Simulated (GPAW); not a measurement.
## C K ELNES/XANES of Nb4C3 (Pm-3m) from DFT

Aim: the near-edge shape at the C K edge of Nb4C3 (Pm-3m), and what the core hole does to it.

Calculated with GPAW 26.7.0; X-ray absorption from dipole matrix elements to empty bands, plane-wave PAW LDA.

### Step 1. Set-up

The structure is cubic, space group Pm-3m (No. 221). Conventional cell: a = 4.471 Å, b = 4.471 Å, c = 4.471 Å, α = 90.00°, β = 90.00°, γ = 90.00°. Nb has 6 C at 2.24 Å nearest. Nb has 4 C at 2.24 Å nearest. C has 6 Nb at 2.24 Å nearest. Farther neighbours are not listed.

As a file:

```cif
data_structure
_symmetry_space_group_name_H-M 'Pm-3m'
_symmetry_Int_Tables_number 221
_cell_length_a 4.4708
_cell_length_b 4.4708
_cell_length_c 4.4708
_cell_angle_alpha 90.000
_cell_angle_beta 90.000
_cell_angle_gamma 90.000
_cell_volume 89.36
loop_
_atom_site_label
_atom_site_type_symbol
_atom_site_symmetry_multiplicity
_atom_site_Wyckoff_symbol
_atom_site_fract_x
_atom_site_fract_y
_atom_site_fract_z
_atom_site_occupancy
Nb1 Nb 1 b 0.50000 0.50000 0.50000 1
Nb2 Nb 3 d 0.50000 0.00000 0.00000 1
C1 C 3 c 0.00000 0.50000 0.50000 1
```

### Step 2. Ground state of the crystal

The ground state comes first: it tells whether the system has a gap, which decides how the excited electron is treated.

Contents of scf.py:

```python
import numpy as np
from ase import Atoms
from ase.parallel import parprint, paropen
from gpaw import GPAW, PW, FermiDirac, Mixer, MixerDif, setup_paths
from gpaw.test import gen
setup_paths.insert(0, '.')
gen('C', name='nch1s', xcname='LDA', corehole=(1, 0, 0), write_xml=True)
from gpaw.mpi import world
world.barrier()

atoms = Atoms('Nb4C3',
    cell=[[4.470766, 0, 0],
     [0, 4.470766, 0],
     [0, 0, 4.470766]],
    scaled_positions=[[0.5, 0.5, 0.5],
     [0.5, 0, 0],
     [0, 0, 0.5],
     [0, 0.5, 0],
     [0, 0.5, 0.5],
     [0.5, 0.5, 0],
     [0.5, 0, 0.5]],
    pbc=True)
atoms.calc = calc = GPAW(legacy_gpaw=True, mode=PW(430), xc='LDA', setups={4: 'nch1s'},
    kpts={'size': (6, 6, 6), 'gamma': True}, occupations=FermiDirac(0.05),
    charge=0, mixer=Mixer(0.1, 5, 50), maxiter=150,
    convergence={'density': 0.0001}, txt='scf.txt')
energy = atoms.get_potential_energy() + calc.get_reference_energy()
ef = calc.get_fermi_level()
out = dict(energy=energy, fermi=ef, forces=atoms.get_forces().tolist())
parprint(f'all-electron energy {energy:.4f} eV, Fermi level {ef:.4f} eV')
ev = np.array([[calc.get_eigenvalues(k, s) for k in range(len(calc.get_ibz_k_points()))] for s in range(calc.get_number_of_spins())])
out['homo'], out['lumo'], out['counts'] = ev[ev < ef].max(), ev[ev > ef].min(), sorted(set((ev < ef).sum((0, 2)).tolist()))
out['filled'] = (ev[:, 0] < ef).sum(1).tolist()
import json
with paropen('out.json', 'w') as f:
    json.dump(out, f)
```

Started as:

```
OMP_NUM_THREADS=1 mpirun -n 4 gpaw python scf.py
```

Numbers of over 12 decimals in the logs are rounded to 6 here.

Output:

```text
Input parameters:
  convergence: {density: 0.0001}
  kpts: {gamma: True,
         size: (6, 6, 6)}
  maxiter: 150
  mixer: {backend: pulay,
          beta: 0.1,
          method: separate,
          nmaxold: 5,
          weight: 50}
  mode: {ecut: 430.0,
         name: pw}
  occupations: {fixmagmom: False,
                name: fermi-dirac,
                width: 0.05}
  setups: {4: nch1s}

Initialize ...

[... PAW data sets ...]

Reference energy: -418238.527856  # eV

Spin-paired calculation

[... convergence settings ...]
Symmetries present (total): 16
  [... symmetry matrices ...]

216 k-points: 6 x 6 x 6 Monkhorst-Pack grid + [1/12,1/12,1/12]
40 k-points in the irreducible part of the Brillouin zone
       k-points in crystal coordinates                weights
   0:     0.00000000    0.00000000    0.00000000          1/216
   1:     0.00000000    0.16666667    0.00000000          4/216
   2:     0.00000000    0.16666667    0.16666667          4/216
   3:     0.00000000    0.33333333    0.00000000          4/216
   4:     0.00000000    0.33333333    0.16666667          8/216
   5:     0.00000000    0.33333333    0.33333333          4/216
   6:     0.00000000    0.50000000    0.00000000          2/216
   7:     0.00000000    0.50000000    0.16666667          4/216
   8:     0.00000000    0.50000000    0.33333333          4/216
   9:     0.00000000    0.50000000    0.50000000          1/216
          ...
  39:     0.50000000    0.50000000    0.50000000          1/216

Wave functions: Plane wave expansion
  Cutoff energy: 430.000 eV
  Number of coefficients (min, max): 1772, 1856
  Pulay-stress correction: 0.000000 eV/Ang^3 (de/decut=0.000000)
  Using FFTW library
  Wavefunction extrapolation:
    Improved wavefunction reuse through dual PAW basis

Occupation numbers: Fermi-Dirac:
  width: 0.0500  # eV

Eigensolver
   Davidson(niter=2)

Densities:
  Coarse grid: 24*24*24 grid
  Fine grid: 48*48*48 grid
  Total Charge: 0.000000

Density mixing:
  Method: separate
  Backend: pulay
  Linear mixing parameter: 0.1
  old densities: 5
  Width of damping distribution: 1.1
  Damping of long wavelength oscillations: 50

[... Hamiltonian set-up ...]
Number of atoms: 7
Number of atomic orbitals: 64
Number of bands in calculation: 43
Number of valence electrons: 64
Bands to converge: occupied

... initialized

Initializing position-dependent things.

Density initialized from atomic densities
Creating initial wave functions:
  43 bands from LCAO basis set

Positions:
   0 Nb     2.235383    2.235383    2.235383    ( 0.0000,  0.0000,  0.0000)
   1 Nb     2.235383    0.000000    0.000000    ( 0.0000,  0.0000,  0.0000)
   2 Nb     0.000000    0.000000    2.235383    ( 0.0000,  0.0000,  0.0000)
   3 Nb     0.000000    2.235383    0.000000    ( 0.0000,  0.0000,  0.0000)
   4 C      0.000000    2.235383    2.235383    ( 0.0000,  0.0000,  0.0000)
   5 C      2.235383    2.235383    0.000000    ( 0.0000,  0.0000,  0.0000)
   6 C      2.235383    0.000000    2.235383    ( 0.0000,  0.0000,  0.0000)

Unit cell:
           periodic     x           y           z      points  spacing
  1. axis:    yes    4.470766    0.000000    0.000000    24     0.1863
  2. axis:    yes    0.000000    4.470766    0.000000    24     0.1863
  3. axis:    yes    0.000000    0.000000    4.470766    24     0.1863

  Lengths:   4.470766   4.470766   4.470766
  Angles:   90.000000  90.000000  90.000000

Effective grid spacing dv^(1/3) = 0.1863

iter:   1   -91.905996
iter:   2   -84.989661   -0.50  -0.89
iter:   3   -79.711313   +0.21  -1.01
iter:   4   -79.702191   -1.63  -1.41
iter:   5   -79.573196   -1.82  -1.44
iter:   6   -79.924316   -0.66  -1.63
iter:   7   -79.466840   -2.15  -1.72
iter:   8   -79.518394   -2.90  -2.08
iter:   9   -79.413469   -1.56  -2.06
iter:  10   -79.412175   -2.84  -2.70
iter:  11   -79.412059c  -3.76  -2.83
iter:  12   -79.411755c  -4.71  -2.83
iter:  13   -79.411649c  -5.61  -2.85
iter:  14   -79.410998c  -4.42  -2.85
iter:  15   -79.411171c  -5.71  -2.99
iter:  16   -79.410554c  -4.07  -2.98
iter:  17   -79.410401c  -4.71  -3.26
iter:  18   -79.410405c  -4.78  -3.43
iter:  19   -79.410324c  -4.78  -3.49
iter:  20   -79.410325c  -5.81  -4.17c
iter:  21   -79.410327c  -6.05  -4.28c
iter:  22   -79.410328c  -6.64  -4.17c
iter:  23   -79.410329c  -6.79  -4.59c
iter:  24   -79.410331c  -7.52c -4.93c

Converged after 24 iterations.

Dipole moment: (-0.000000, -0.000000, -0.000000) |e|*Ang

Energy contributions relative to reference atoms: (reference = -418238.527856)

Kinetic:         +4.496486
Potential:      -29.059569
External:        +0.000000
XC:             -54.357924
Entropy (-ST):   -0.038775
Local:           -0.469936
SIC:             +0.000000
--------------------------
Free energy:    -79.429718
Extrapolated:   -79.410331

Showing only first 2 kpts
 Kpt  Band  Eigenvalues  Occupancy
  0    30     10.98310    1.99999
  0    31     10.98310    1.99999
  0    32     11.29377    1.99538
  0    33     11.29377    1.99538

  1    30     10.72057    2.00000
  1    31     10.96745    1.99999
  1    32     10.96745    1.99999
  1    33     12.00216    0.00061

Fermi level: 11.59720

No gap
No difference between direct/indirect transitions

Forces in eV/Ang:
  0 Nb   -0.00000    0.00000    0.00000
  1 Nb    0.00000   -0.00000    0.00000
  2 Nb    0.00000    0.00000    0.00000
  3 Nb    0.00000    0.00000    0.00000
  4 C     0.00000    0.00000    0.00000
  5 C     0.00000    0.00000    0.00000
  6 C     0.00000    0.00000    0.00000
Scalar-relativistic atomic LDA calculation for C (Carbon, Z=6)
Core hole in 1s state (1s occupation: 2.0)
300 radial gridpoints.
|------------------------------------------------|
|------------------------------------------------|
[... the atom generator's iteration count ...]

Energy contributions:
-------------------------
Kinetic:      +37.233774
XC:            -4.729621
Potential:    -69.944456
-------------------------
Total:        -37.440303

state      eigenvalue         ekin         rmax
-----------------------------------------------
1s^2.0 :    -9.951671    15.733548        0.175
2s^2.0 :    -0.501207     1.649369        1.216
2p^2.0 :    -0.198967     1.233970        1.191
-----------------------------------------------
(units: Bohr and Hartree)

Generating PAW setup
Kinetic energy of the core from tauc = 31.481335
Cutoffs:
rc(s)=1.200
rc(p)=1.200
rc(d)=1.200
rc(vbar)=1.080
rc(comp)=1.200
rc(nct)=1.200

Kinetic energy of the core states: 31.467096
Charge: 0.0
Core electrons: 2.0
Valence electrons: 4.0
Pseudo-core charge: 0.032813
Shape function alpha=6.944
Pseudo-electron charge 4.032078
state    eigenvalue         norm
--------------------------------
2s(2) :    -0.501207     1.045313
*s    :     0.498793
2p(2) :    -0.198967     0.954320
*p    :     0.801033
*d    :     0.000000
--------------------------------

Diagonalizing with gridspacing h=0.050

state   all-electron     PAW
-------------------------------
2s:      -0.501207    -0.501829
2p:      -0.198967    -0.199729
*d:                    0.045938
*f:                    0.074849
-------------------------------
all-electron energy -418317.9382 eV, Fermi level 11.5972 eV
```

The job ended after 28 s (4 MPI ranks of Arm Neoverse V2, shared host; peak memory 0.22 GiB; 1.9 min of CPU time).

The mesh shows no gap, so the system is treated as a metal and the core electron is put at the Fermi level (neutral cell).

### Step 3. Spectrum without a core hole, C atom 5

This cheap baseline ignores the attraction of the hole: it shows the absorber's empty states as they are in the ground state. The data set with a hole of occupation 0 only carries the core orbital.

The absorber has 6 Nb at 2.24 Å (octahedral, site symmetry 4/mmm).

Contents of xas.py:

```python
import numpy as np
from ase import Atoms
from ase.parallel import parprint, paropen
from gpaw import GPAW, PW, FermiDirac, Mixer, MixerDif, setup_paths
from gpaw.test import gen
setup_paths.insert(0, '.')
gen('C', name='nch1s', xcname='LDA', corehole=(1, 0, 0), write_xml=True)
from gpaw.mpi import world
world.barrier()

atoms = Atoms('Nb4C3',
    cell=[[4.470766, 0, 0],
     [0, 4.470766, 0],
     [0, 0, 4.470766]],
    scaled_positions=[[0.5, 0.5, 0.5],
     [0.5, 0, 0],
     [0, 0, 0.5],
     [0, 0.5, 0],
     [0, 0.5, 0.5],
     [0.5, 0.5, 0],
     [0.5, 0, 0.5]],
    pbc=True)
atoms.calc = calc = GPAW(legacy_gpaw=True, mode=PW(430), xc='LDA', setups={4: 'nch1s'},
    kpts={'size': (8, 8, 8), 'gamma': True}, occupations=FermiDirac(0.1),
    charge=0, mixer=Mixer(0.1, 5, 50), maxiter=150,
    convergence={'density': 0.0001}, txt='scf.txt')
energy = atoms.get_potential_energy() + calc.get_reference_energy()
ef = calc.get_fermi_level()
out = dict(energy=energy, fermi=ef, forces=atoms.get_forces().tolist())
parprint(f'all-electron energy {energy:.4f} eV, Fermi level {ef:.4f} eV')
ev = np.array([[calc.get_eigenvalues(k, s) for k in range(len(calc.get_ibz_k_points()))] for s in range(calc.get_number_of_spins())])
out['homo'], out['lumo'], out['counts'] = ev[ev < ef].max(), ev[ev > ef].min(), sorted(set((ev < ef).sum((0, 2)).tolist()))
out['filled'] = (ev[:, 0] < ef).sum(1).tolist()

from ase.units import Ha
from gpaw.xas import dipole_matrix_elements
nb = int(calc.get_number_of_electrons() / 2) + 76
top, nb = nb, nb + 8 + nb // 12
nscf = calc.fixed_density(kpts={'size': (7, 7, 7), 'gamma': True}, nbands=nb,
    convergence={'bands': top, 'eigenstates': 1e-5}, maxiter=60, txt='nscf.txt')
cell = atoms.cell.array
ops = [cell.T @ U.T @ np.linalg.inv(cell.T) for U in nscf.wfs.kd.symmetry.op_scc]
E = np.arange(-25, 34, 0.1)
fwhm = np.interp(E, [4, 25], [0.9, 3.5])
Y, X, zero, highest = 0, 0, 1e9, 1e9
for spin in range(nscf.get_number_of_spins()):
    wfs = nscf.wfs
    A = dipole_matrix_elements(wfs.setups[4])
    eps = np.zeros((wfs.kd.nibzkpts, nb))
    d = np.zeros((3, A.shape[1], wfs.kd.nibzkpts, nb), complex)
    for kpt in wfs.kpt_u:
        if kpt.s == spin and 4 in kpt.P_ani:
            eps[kpt.k] = kpt.eps_n * Ha
            d[:, :, kpt.k] = (kpt.weight * wfs.nspins / 2) ** 0.5 * np.inner(A, kpt.P_ani[4])
    world.sum(eps)
    world.sum(d)
    T = np.einsum('amkn,bmkn->abkn', d, d.conj()).real
    T = sum(np.einsum('ai,ijkn,bj->abkn', R, T, R) for R in ops) / len(ops)
    empty = eps > ef
    zero, highest = min(zero, eps[empty].min()), min(highest, eps[:, top - 1].min())
    lines = [(eps, T, empty)] if spin == 0 else lines + [(eps, T, empty)]
for eps, T, empty in lines:
    f = np.einsum('aakn->akn', T).reshape(3, -1)
    x = eps.ravel() - zero
    w = np.interp(x, E, fwhm) / 2.35482
    g = np.exp(-0.5 * ((E[:, None] - x) / w) ** 2) / (w * (2 * np.pi) ** 0.5)
    Y = Y + (f * empty.ravel()) @ g.T
    X = X + (f * ~empty.ravel()) @ g.T
out.update(E=E.round(2).tolist(), xas=Y.tolist(), xes=X.tolist(), zero=zero, valid=highest - zero, nk=len(eps), nb=nb)
for i in range(0, len(E), 10):
    parprint(f'{E[i]:7.2f}', *(f'{v:10.3e}' for v in Y[:, i]))
import json
with paropen('out.json', 'w') as f:
    json.dump(out, f)
```

Started as:

```
OMP_NUM_THREADS=1 mpirun -n 4 gpaw python xas.py
```

Output:

```text
Input parameters:
  convergence: {density: 0.0001}
  kpts: {gamma: True,
         size: (8, 8, 8)}
  maxiter: 150
  mixer: {backend: pulay,
          beta: 0.1,
          method: separate,
          nmaxold: 5,
          weight: 50}
  mode: {ecut: 430.0,
         name: pw}
  occupations: {fixmagmom: False,
                name: fermi-dirac,
                width: 0.1}
  setups: {4: nch1s}

Initialize ...

[...]
*p    :     0.801033
*d    :     0.000000
--------------------------------

Diagonalizing with gridspacing h=0.050

state   all-electron     PAW
-------------------------------
2s:      -0.501207    -0.501829
2p:      -0.198967    -0.199729
*d:                    0.045938
*f:                    0.074849
-------------------------------
all-electron energy -418317.9242 eV, Fermi level 11.5795 eV
[...]
32.00  2.673e-04  2.667e-04  2.667e-04
  33.00  2.118e-04  2.241e-04  2.241e-04
[key lines of the parts left out:]
Converged after 26 iterations.
Dipole moment: (-0.000000, -0.000000, -0.000000) |e|*Ang
Free energy:    -79.472468
Fermi level: 11.57947
```

Wall time 96 s (4 MPI ranks); peak memory 0.34 GiB; 6.4 min of CPU time.

The C K spectrum, C atom 5, no core hole (energy from the lowest empty level; intensity scaled to a mean of 1 over the first 20 eV):

```csv
E (eV),intensity
-2.0,0.00
-1.5,0.00
-1.0,0.01
-0.5,0.10
0.0,0.47
0.5,0.71
1.0,0.75
1.5,0.81
2.0,0.90
2.5,0.97
3.0,1.21
3.5,1.73
4.0,1.64
4.5,1.17
5.0,0.91
5.5,0.77
6.0,0.81
6.5,0.98
7.0,1.09
7.5,1.24
8.0,1.32
8.5,1.43
9.0,1.52
9.5,1.39
10.0,1.11
10.5,0.84
11.0,0.73
11.5,0.83
12.0,1.06
12.5,1.26
13.0,1.36
13.5,1.43
14.0,1.46
14.5,1.42
15.0,1.27
15.5,1.06
16.0,0.86
16.5,0.72
17.0,0.62
17.5,0.54
18.0,0.48
18.5,0.41
19.0,0.35
19.5,0.31
20.0,0.28
20.5,0.27
21.0,0.28
21.5,0.30
22.0,0.32
22.5,0.36
23.0,0.40
23.5,0.44
24.0,0.49
24.5,0.53
25.0,0.57
25.5,0.60
26.0,0.63
26.5,0.65
27.0,0.68
27.5,0.72
28.0,0.78
28.5,0.86
29.0,0.93
29.5,1.00
30.0,1.05
30.5,1.07
31.0,1.04
31.5,0.98
32.0,0.90
```

Main maxima below 24 eV (height): 3.7 eV (1.80), 9.0 eV (1.52) and 14.0 eV (1.46). A K edge sees empty p states; the first features are C p mixed into the empty d states of the Nb neighbours, and the broad ones above probably into the cations' higher empty bands.

The same matrix elements for filled bands give the C K emission of C atom 5 (ground-state approximation; energy from the lowest empty level, largest value 1):

```csv
E (eV),emission
-24.00,0.00
-23.25,0.00
-22.50,0.00
-21.75,0.00
-21.00,0.00
-20.25,0.00
-19.50,0.00
-18.75,0.00
-18.00,0.00
-17.25,0.00
-16.50,0.00
-15.75,0.00
-15.00,0.00
-14.25,0.00
-13.50,0.00
-12.75,0.00
-12.00,0.00
-11.25,0.00
-10.50,0.01
-9.75,0.00
-9.00,0.00
-8.25,0.00
-7.50,0.00
-6.75,0.05
-6.00,0.21
-5.25,0.41
-4.50,0.70
-3.75,0.98
-3.00,0.43
-2.25,0.20
-1.50,0.15
-0.75,0.20
0.00,0.12
0.75,0.01
1.50,0.00
2.25,0.00
3.00,0.00
```

Emission maxima: -3.8 eV (1.00) and -0.6 eV (0.21).

### Step 4. Supercell without a hole, the energy reference

The photon energy needs a difference of total energies, so the cell and mesh of the coming hole run are first run without a hole.

scf.py, as its differences from that of step 2:

```diff
@@ -10,16 +10,37 @@
 
-atoms = Atoms('Nb4C3',
-    cell=[[4.470766, 0, 0],
-     [0, 4.470766, 0],
-     [0, 0, 4.470766]],
-    scaled_positions=[[0.5, 0.5, 0.5],
-     [0.5, 0, 0],
+atoms = Atoms('Nb16C12',
+    cell=[[4.470766, 4.470766, 4.470766],
+     [-4.470766, 4.470766, -4.470766],
+     [-4.470766, -4.470766, 4.470766]],
+    scaled_positions=[[0.5, 0, 0],
+     [0.5, 0.5, 0.5],
      [0, 0, 0.5],
      [0, 0.5, 0],
-     [0, 0.5, 0.5],
-     [0.5, 0.5, 0],
-     [0.5, 0, 0.5]],
+     [0, 0.75, 0.75],
+     [0, 0.25, 0.25],
+     [0.5, 0.75, 0.25],
+     [0.5, 0.25, 0.75],
+     [0.25, 0, 0.25],
+     [0.25, 0.5, 0.75],
+     [0.75, 0, 0.75],
+     [0.75, 0.5, 0.25],
+     [0.25, 0.25, 0],
+     [0.25, 0.75, 0.5],
+     [0.75, 0.25, 0.5],
+     [0.75, 0.75, 0],
+     [0.5, 0.25, 0.25],
+     [0.5, 0.75, 0.75],
+     [0, 0.25, 0.75],
+     [0, 0.75, 0.25],
+     [0.25, 0, 0.75],
+     [0.25, 0.5, 0.25],
+     [0.75, 0, 0.25],
+     [0.75, 0.5, 0.75],
+     [0.25, 0.75, 0],
+     [0.25, 0.25, 0.5],
+     [0.75, 0.75, 0.5],
+     [0.75, 0.25, 0]],
     pbc=True)
-atoms.calc = calc = GPAW(legacy_gpaw=True, mode=PW(430), xc='LDA', setups={4: 'nch1s'},
-    kpts={'size': (6, 6, 6), 'gamma': True}, occupations=FermiDirac(0.05),
+atoms.calc = calc = GPAW(legacy_gpaw=True, mode=PW(430), xc='LDA', setups={16: 'nch1s'},
+    kpts={'size': (4, 4, 4), 'gamma': True}, occupations=FermiDirac(0.1),
     charge=0, mixer=Mixer(0.1, 5, 50), maxiter=150,
```

Started as:

```
OMP_NUM_THREADS=1 mpirun -n 4 gpaw python scf.py
```

Output:

```text
Input parameters:
  convergence: {density: 0.0001}
  kpts: {gamma: True,
         size: (4, 4, 4)}
  maxiter: 150
  mixer: {backend: pulay,
          beta: 0.1,
          method: separate,
          nmaxold: 5,
          weight: 50}
  mode: {ecut: 430.0,
         name: pw}
  occupations: {fixmagmom: False,
                name: fermi-dirac,
                width: 0.1}
  setups: {16: nch1s}

Initialize ...

[...]
2s(2) :    -0.501207     1.045313
*s    :     0.498793
2p(2) :    -0.198967     0.954320
*p    :     0.801033
*d    :     0.000000
--------------------------------

Diagonalizing with gridspacing h=0.050

state   all-electron     PAW
-------------------------------
2s:      -0.501207    -0.501829
2p:      -0.198967    -0.199729
*d:                    0.045938
*f:                    0.074849
-------------------------------
all-electron energy -1673271.6833 eV, Fermi level 11.5812 eV
[key lines of the parts left out:]
Converged after 22 iterations.
Dipole moment: (-0.000000, -0.000000, -0.000000) |e|*Ang
Free energy:   -317.879682
Fermi level: 11.58119
```

Run time: 5.8 min. Hardware: 4 MPI ranks; peak memory 0.65 GiB; 23 min of CPU time.

Reference energy: -1673271.683 eV with the cores included.

(Continued in part 2 of 3.)

[Banner, clock and machine lines of the logs are left out without a mark of their own.]

[Logs are printed without paths, hosts, clocks, repeated set-up lines and the standing remarks that a program may print on its own settings, such as how far it seeks lower states.]

[Hosts, paths, dates, database ids (printed as entryN), source tags and the programs' standing remarks are cut or masked in the printed files.]

[Lists of maxima count a maximum above −3 eV only where it reaches 4 % of the highest in the window and stands out from its surroundings by 2 % of it (1.5 % where it reaches 55 %); shoulders and weaker maxima are passed over, and of the rest the first, up to two pre-edge ones and the few strongest are named.]
